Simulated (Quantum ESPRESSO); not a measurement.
# Tuning the work function of Al(100), part 4 of 10

Which overlayers raise and which lower the work function of Al(100), and does electronegativity predict it?

Quantum ESPRESSO 7.5; plane-wave DFT, PBE, GBRV ultrasoft pseudopotentials.

So far. Step 4 (Projected density of states, clean face): The atomic orbitals miss 1.5 % of the occupied states; for empty states the projections can miss much more. Step 5 (Relaxation with pw.x, Cu overlayer):  On the free atoms the largest force ends at 0.017 eV/Å.

## (6) Ground state, Cu overlayer

Cu.esm.in

```
&control
  prefix = 'Cu.esm'
  outdir = './out'
  pseudo_dir = './pseudo'
  calculation = 'scf'
  tprnfor = .true.
/
&system
  ibrav = 0
  nat = 6
  ntyp = 2
  ecutwfc = 40
  ecutrho = 200
  occupations = 'smearing'
  smearing = 'mv'
  degauss = 0.02
  assume_isolated = 'esm'
  esm_bc = 'bc1'
/
&electrons
  conv_thr = 1e-07
  mixing_beta = 0.4
  electron_maxstep = 120
  mixing_mode = 'local-TF'
/
ATOMIC_SPECIES
  Al  26.9815  al_pbe_v1.uspp.F.UPF
  Cu  63.5460  cu_pbe_v1.2.uspp.F.UPF
CELL_PARAMETERS angstrom
  2.86378246380552 0.00000000000000 0.00000000000000
  0.00000000000000 2.86378246380552 0.00000000000000
  0.00000000000000 0.00000000000000 27.10000000000000
ATOMIC_POSITIONS crystal
  Al  0.000000000000 0.000000000000 -0.178404870400
  Al  0.500000000000 0.500000000000 -0.103681623100
  Al  0.000000000000 0.000000000000 -0.028958375900
  Al  0.500000000000 0.500000000000 0.046289109900
  Al  0.000000000000 0.000000000000 0.122474857900
  Cu  0.500000000000 0.500000000000 0.178404870400
K_POINTS automatic
  8 8 1 0 0 0
```

Launch:

```sh
> OMP_NUM_THREADS=1 mpirun -n 4 pw.x -nk 4 -in Cu.esm.in > Cu.esm.out
```

Output:

```text
[banner, memory and clock lines left out]
Program PWSCF v.7.5 starts
[citation notice left out]

[...]
Message from routine setup:
[...]
bravais-lattice index     =            0
     lattice parameter (alat)  =       5.4118  a.u.
     unit-cell volume          =    1499.8435 (a.u.)^3
     number of atoms/cell      =            6
     number of atomic types    =            2
     number of electrons       =        34.00
     number of Kohn-Sham states=           21
     kinetic-energy cutoff     =      40.0000  Ry
     charge density cutoff     =     200.0000  Ry
     scf convergence threshold =      1.0E-07
     mixing beta               =       0.4000
     number of iterations used =            8  local-TF  mixing
     Exchange-correlation= SLA  PW   PBE  PBE
                           (   1   4   3   4   0   0   0)

     Effective Screening Medium Method
     Boundary Conditions: Vacuum-Slab-Vacuum
     total charge in unit cell        =   0.0000
     grid points for fit at edges     =        4

[...]
PseudoPot. # 1 for Al read from file:
     ./pseudo/al_pbe_v1.uspp.F.UPF
     Pseudo is Ultrasoft + core correction, Zval =  3.0
     Generated by new atomic code, or converted to UPF format
     Using radial grid of  893 points,  3 beta functions with:
                l(1) =   0
                l(2) =   1
                l(3) =   2
     Q(r) pseudized with  8 coefficients,  rinner =    0.900   0.900   0.900
                                                       0.900   0.900

     PseudoPot. # 2 for Cu read from file:
     ./pseudo/cu_pbe_v1.2.uspp.F.UPF
     Pseudo is Ultrasoft + core correction, Zval = 19.0
     Generated by new atomic code, or converted to UPF format
     Using radial grid of  867 points,  6 beta functions with:
                l(1) =   0
                l(2) =   0
                l(3) =   1
                l(4) =   1
                l(5) =   2
                l(6) =   2
     Q(r) pseudized with  8 coefficients,  rinner =    1.150   1.150   1.150
                                                       1.150   1.150

     atomic species   valence    mass     pseudopotential
     Al                3.00    26.98150     Al( 1.00)
     Cu               19.00    63.54600     Cu( 1.00)

      8 Sym. Ops. (no inversion) found

[...]
number of k points=    15  Marzari-Vanderbilt smearing, width (Ry)=  0.0200
[...]
Dense  grid:    71623 G-vectors     FFT dimensions: (  25,  25, 240)

     Smooth grid:    51267 G-vectors     FFT dimensions: (  24,  24, 216)

     Initial potential from superposition of free atoms

     starting charge      32.9877, renormalised to      34.0000

     negative rho (up, down):  2.507E-04 0.000E+00
     Starting wfcs are   33 randomized atomic wfcs

     per-process dynamical memory:    57.4 Mb

     Self-consistent Calculation

     iteration #  1     ecut=    40.00 Ry     beta= 0.40
     Davidson diagonalization with overlap
     c_bands:  4 eigenvalues not converged
     c_bands:  4 eigenvalues not converged
     ethr =  1.00E-02,  avg # of iterations = 23.9

     negative rho (up, down):  1.985E-01 0.000E+00

     total energy              =    -424.02112458 Ry
     estimated scf accuracy    <     389.14500455 Ry

     iteration #  2     ecut=    40.00 Ry     beta= 0.40
[...]
c_bands:  4 eigenvalues not converged
     c_bands:  5 eigenvalues not converged
     c_bands:  3 eigenvalues not converged
     c_bands:  2 eigenvalues not converged
[...]
negative rho (up, down):  4.647E-01 0.000E+00

[...]
total energy              =    -436.93075905 Ry
     estimated scf accuracy    <     140.65113051 Ry

     iteration #  3     ecut=    40.00 Ry     beta= 0.40
[...]
negative rho (up, down):  3.099E-01 0.000E+00

[...]
total energy              =    -443.72854362 Ry
     estimated scf accuracy    <     206.06054972 Ry

     iteration #  4     ecut=    40.00 Ry     beta= 0.40
[...]
negative rho (up, down):  6.845E+00 0.000E+00

[...]
total energy              =    -451.59674523 Ry
     estimated scf accuracy    <     208.94819914 Ry

     iteration #  5     ecut=    40.00 Ry     beta= 0.40
[...]
c_bands:  4 eigenvalues not converged
     c_bands:  5 eigenvalues not converged
[...]
negative rho (up, down):  4.393E+00 0.000E+00

[...]
total energy              =    -429.39229457 Ry
     estimated scf accuracy    <     142.89080326 Ry

     iteration #  6     ecut=    40.00 Ry     beta= 0.40
[...]
c_bands:  1 eigenvalues not converged
     c_bands:  5 eigenvalues not converged
     c_bands:  3 eigenvalues not converged
     c_bands:  3 eigenvalues not converged
[...]
negative rho (up, down):  1.643E+00 0.000E+00

[...]
total energy              =    -401.44618396 Ry
     estimated scf accuracy    <     750.23015461 Ry

[...]
iteration # 85     ecut=    40.00 Ry     beta= 0.40
[...]
c_bands:  1 eigenvalues not converged
[...]
negative rho (up, down):  2.303E-04 0.000E+00

[...]
total energy              =    -437.24185088 Ry
     estimated scf accuracy    <       0.00000042 Ry

     iteration # 86     ecut=    40.00 Ry     beta= 0.40
[...]
c_bands:  1 eigenvalues not converged
[...]
negative rho (up, down):  2.393E-04 0.000E+00

[...]
total energy              =    -437.24183927 Ry
     estimated scf accuracy    <       0.00000306 Ry

     iteration # 87     ecut=    40.00 Ry     beta= 0.40
[...]
negative rho (up, down):  2.373E-04 0.000E+00

[...]
total energy              =    -437.24183579 Ry
     estimated scf accuracy    <       0.00000013 Ry

     iteration # 88     ecut=    40.00 Ry     beta= 0.40
[...]
negative rho (up, down):  2.300E-04 0.000E+00

[...]
End of self-consistent calculation

          k = 0.0000 0.0000 0.0000 (  6479 PWs)   bands (ev):

  -117.2422 -74.6413 -74.6413 -74.6160 -15.2328 -14.5365 -13.2750 -11.5758
    -9.6681  -8.0977  -7.9132  -7.2306  -7.2306  -6.9774  -6.9061  -5.0951
    -2.8423  -0.8531  -0.1215   0.0513   1.2891

          k = 0.0000 0.1250 0.0000 (  6455 PWs)   bands (ev):

  -117.2421 -74.6433 -74.6411 -74.6158 -14.9517 -14.2572 -12.9971 -11.2979
    -9.3995  -8.0594  -7.7708  -7.3506  -7.2219  -7.0364  -6.7221  -4.7814
    -2.5860  -1.9837  -1.2499  -0.5743   0.0336

[...]
the Fermi energy is    -4.4075 ev

!    total energy              =    -437.24184373 Ry
     estimated scf accuracy    <       0.00000002 Ry
     smearing contrib. (-TS)   =      -0.00089193 Ry
     internal energy E=F+TS    =    -437.24095180 Ry

     The total energy is F=E-TS. E is the sum of the following terms:
     one-electron contribution =    3027.03700703 Ry
     hartree contribution      =   -1515.82811105 Ry
     xc contribution           =     -60.08075848 Ry
     ewald contribution        =   -1888.36908929 Ry

     convergence has been achieved in  88 iterations

     negative rho (up, down):  2.300E-04 0.000E+00

     Forces acting on atoms (cartesian axes, Ry/au):

     atom    1 type  1   force =     0.00000000    0.00000000   -0.00565953
     atom    2 type  1   force =     0.00000000    0.00000000    0.00636888
     atom    3 type  1   force =     0.00000000    0.00000000   -0.00041621
     atom    4 type  1   force =     0.00000000    0.00000000   -0.00045517
     atom    5 type  1   force =     0.00000000    0.00000000   -0.00060932
     atom    6 type  2   force =     0.00000000    0.00000000    0.00005158

     Total force =     0.008564     Total SCF correction =     0.000972
     SCF correction compared to forces is large: reduce conv_thr to get better values

[...]
```

Run time: 2.9 min. Hardware: 4 MPI ranks of Arm Neoverse V1, shared host; peak memory 0.61 GiB.

Numbers from this step:

- free energy: -5948.9783 eV
- Fermi energy: -4.407 eV
- vacuum line at the lower end of the cell, over the Fermi level: 4.404 eV
- vacuum line at the upper end of the cell, over the Fermi level: 4.411 eV

The potential energy, planar mean oscillates, so the rows of the table below give means over windows of 2.03 Å about each position, cut where the curve ends. Its maxima inside the range that stand out by 2 % of the span (Å: eV): -3.8: -2.01, -1.8: -1.93, 0.2: -1.83, 2.3: -1.78, 4.1: -5.21. Its minima: -4.9: -11.8, -2.8: -12.0, -0.8: -11.9, 1.2: -12.0, 3.3: -12.0, 4.9: -16.2.

Electrostatic potential energy of an electron; zero at the Fermi level. Potential energy, planar mean against z; means over each step:

z (Å), potential energy, planar mean (eV) and a bar from the least value:
```
   -12.54        4.4 ##############################
   -10.51        4.4 ##############################
    -8.48        4.4 ##############################
    -6.45        2.4 ##########################
    -4.42       -6.6 ######
    -2.39       -6.7 #####
    -0.36       -6.6 ######
     1.67       -6.7 #####
     3.70       -9.1 
     5.73       -2.4 ###############
     7.76        4.4 ##############################
     9.79        4.4 ##############################
    11.82        4.4 ##############################
```

The covered face stands at 4.41 eV against 4.20 eV when clean.

Inside the slab this potential holds the local part of the pseudopotentials, which can be repulsive at the nuclei; only its value in the vacuum has a meaning of its own.

## (7) Projections on atomic orbitals, Cu overlayer

Cu.pdos.in

```
&projwfc
  prefix = 'Cu.esm'
  outdir = './out'
  filpdos = 'Cu.pdos'
  Emin = -12.407
  Emax = -0.407
  DeltaE = 0.1
  ngauss = 0
  degauss = 0.01
/
```

Launch:

```sh
> OMP_NUM_THREADS=1 mpirun -n 4 projwfc.x -in Cu.pdos.in > Cu.pdos.out
```

Output:

```text
[banner, memory and clock lines left out]
Program PROJWFC v.7.5 starts

          URL

     ./out/Cu.esm.save/

     IMPORTANT: XC functional enforced from input :
     Exchange-correlation= PBE
                           (   1   4   3   4   0   0   0)
     Any further DFT definition will be discarded
     Please, verify this is what you really want

     negative rho (up, down):  2.300E-04 0.000E+00

     Gaussian broadening (read from input): ngauss,degauss=   0    0.010000

     Calling projwave ....
     one sub-group per band group will be used

     linear algebra parallelized on   4 procs

  Problem Sizes
  natomwfc =           33
  nx       =           17
  nbnd     =           21
  nkstot   =           15
  npwx     =         1720
  nkb      =           63

     Atomic states used for projection
     (read from pseudopotential files):

     state #   1: atom   1 (Al ), wfc  1 (l=0 m= 1)
     state #   2: atom   1 (Al ), wfc  2 (l=1 m= 1)
     state #   3: atom   1 (Al ), wfc  2 (l=1 m= 2)
     state #   4: atom   1 (Al ), wfc  2 (l=1 m= 3)
     state #   5: atom   2 (Al ), wfc  1 (l=0 m= 1)
     state #   6: atom   2 (Al ), wfc  2 (l=1 m= 1)
     state #   7: atom   2 (Al ), wfc  2 (l=1 m= 2)
     state #   8: atom   2 (Al ), wfc  2 (l=1 m= 3)
     state #   9: atom   3 (Al ), wfc  1 (l=0 m= 1)
     state #  10: atom   3 (Al ), wfc  2 (l=1 m= 1)
     state #  11: atom   3 (Al ), wfc  2 (l=1 m= 2)
     state #  12: atom   3 (Al ), wfc  2 (l=1 m= 3)
     state #  13: atom   4 (Al ), wfc  1 (l=0 m= 1)
     state #  14: atom   4 (Al ), wfc  2 (l=1 m= 1)
     state #  15: atom   4 (Al ), wfc  2 (l=1 m= 2)
     state #  16: atom   4 (Al ), wfc  2 (l=1 m= 3)
     state #  17: atom   5 (Al ), wfc  1 (l=0 m= 1)
     state #  18: atom   5 (Al ), wfc  2 (l=1 m= 1)
     state #  19: atom   5 (Al ), wfc  2 (l=1 m= 2)
     state #  20: atom   5 (Al ), wfc  2 (l=1 m= 3)
     state #  21: atom   6 (Cu ), wfc  1 (l=0 m= 1)
     state #  22: atom   6 (Cu ), wfc  2 (l=1 m= 1)
     state #  23: atom   6 (Cu ), wfc  2 (l=1 m= 2)
     state #  24: atom   6 (Cu ), wfc  2 (l=1 m= 3)
     state #  25: atom   6 (Cu ), wfc  3 (l=2 m= 1)
     state #  26: atom   6 (Cu ), wfc  3 (l=2 m= 2)
     state #  27: atom   6 (Cu ), wfc  3 (l=2 m= 3)
     state #  28: atom   6 (Cu ), wfc  3 (l=2 m= 4)
     state #  29: atom   6 (Cu ), wfc  3 (l=2 m= 5)
     state #  30: atom   6 (Cu ), wfc  4 (l=0 m= 1)
     state #  31: atom   6 (Cu ), wfc  5 (l=1 m= 1)
     state #  32: atom   6 (Cu ), wfc  5 (l=1 m= 2)
     state #  33: atom   6 (Cu ), wfc  5 (l=1 m= 3)

[... projections of each state ...]
Lowdin Charges:

     Atom #   1: total charge =   2.9529, s =  1.1032,
     Atom #   1: total charge =   2.9529, p =  1.8497, pz=  0.5895, px=  0.6301, py=  0.6301,
     Atom #   1: total charge =   2.9529, d =  0.0000, dz2=  0.0000, dxz=  0.0000, dyz=  0.0000, dx2-y2=  0.0000, dxy=  0.0000,
     Atom #   2: total charge =   2.9519, s =  0.9084,
     Atom #   2: total charge =   2.9519, p =  2.0434, pz=  0.6900, px=  0.6767, py=  0.6767,
     Atom #   2: total charge =   2.9519, d =  0.0000, dz2=  0.0000, dxz=  0.0000, dyz=  0.0000, dx2-y2=  0.0000, dxy=  0.0000,
     Atom #   3: total charge =   2.9676, s =  0.9443,
     Atom #   3: total charge =   2.9676, p =  2.0232, pz=  0.6554, px=  0.6839, py=  0.6839,
     Atom #   3: total charge =   2.9676, d =  0.0000, dz2=  0.0000, dxz=  0.0000, dyz=  0.0000, dx2-y2=  0.0000, dxy=  0.0000,
     Atom #   4: total charge =   2.9334, s =  0.9329,
     Atom #   4: total charge =   2.9334, p =  2.0004, pz=  0.6567, px=  0.6719, py=  0.6719,
     Atom #   4: total charge =   2.9334, d =  0.0000, dz2=  0.0000, dxz=  0.0000, dyz=  0.0000, dx2-y2=  0.0000, dxy=  0.0000,
     Atom #   5: total charge =   2.7832, s =  0.7926,
     Atom #   5: total charge =   2.7832, p =  1.9906, pz=  0.7043, px=  0.6431, py=  0.6431,
     Atom #   5: total charge =   2.7832, d =  0.0000, dz2=  0.0000, dxz=  0.0000, dyz=  0.0000, dx2-y2=  0.0000, dxy=  0.0000,
     Atom #   6: total charge =  19.0610, s =  2.5649,
     Atom #   6: total charge =  19.0610, p =  7.0318, pz=  2.2815, px=  2.3751, py=  2.3751,
     Atom #   6: total charge =  19.0610, d =  9.4643, dz2=  1.9231, dxz=  1.8923, dyz=  1.8923, dx2-y2=  1.8620, dxy=  1.8948,
     Spilling Parameter:   0.0103

Note: The following floating-point exceptions are signalling: IEEE_DIVIDE_BY_ZERO IEEE_UNDERFLOW_FLAG
Note: The following floating-point exceptions are signalling: IEEE_DIVIDE_BY_ZERO IEEE_UNDERFLOW_FLAG
Note: The following floating-point exceptions are signalling: IEEE_DIVIDE_BY_ZERO IEEE_UNDERFLOW_FLAG
Note: The following floating-point exceptions are signalling: IEEE_DIVIDE_BY_ZERO IEEE_UNDERFLOW_FLAG
```

Wall time 1 s (4 MPI ranks); peak memory 0.09 GiB.

Read from the output:

```
spilling of the projection : 0.0103
```

Projected DOS an atom over height of the atomic layer and energy from the Fermi level. Columns are the atomic layers from the bottom up.

Ten even steps from '_' (0.1 states/eV) to '@' (7.4 states/eV), each cell a mean:
```
____________
____________
____________
____________
____________
____________
____________
____________
__________..
__________%%
__________@@
__________++
__________::
__________..
____________
____________
____________
____________
____________
____________
____________
____________
```
Columns: height of the atomic layer (Å) from -4.83 to 4.83 (not evenly spaced); rows upwards: energy from the Fermi level (eV) from -8.00 to 1.40.

The atomic orbitals miss 1.0 % of the occupied states; for empty states the projections can miss much more.

(Part 4 of 10 ends here.)

[Logs are printed without paths, hosts, clocks, repeated set-up lines and the standing remarks that a program may print on its own settings, such as how far it seeks lower states.]

[Hosts, paths, dates, database ids (printed as entryN), source tags and the programs' standing remarks are cut or masked in the printed files.]

[Maps of the electrostatic potential energy from the unnamed code leave out the sawtooth potential of an applied field or a dipole correction, so their vacuum need not be flat; planar profiles and work functions include it.]
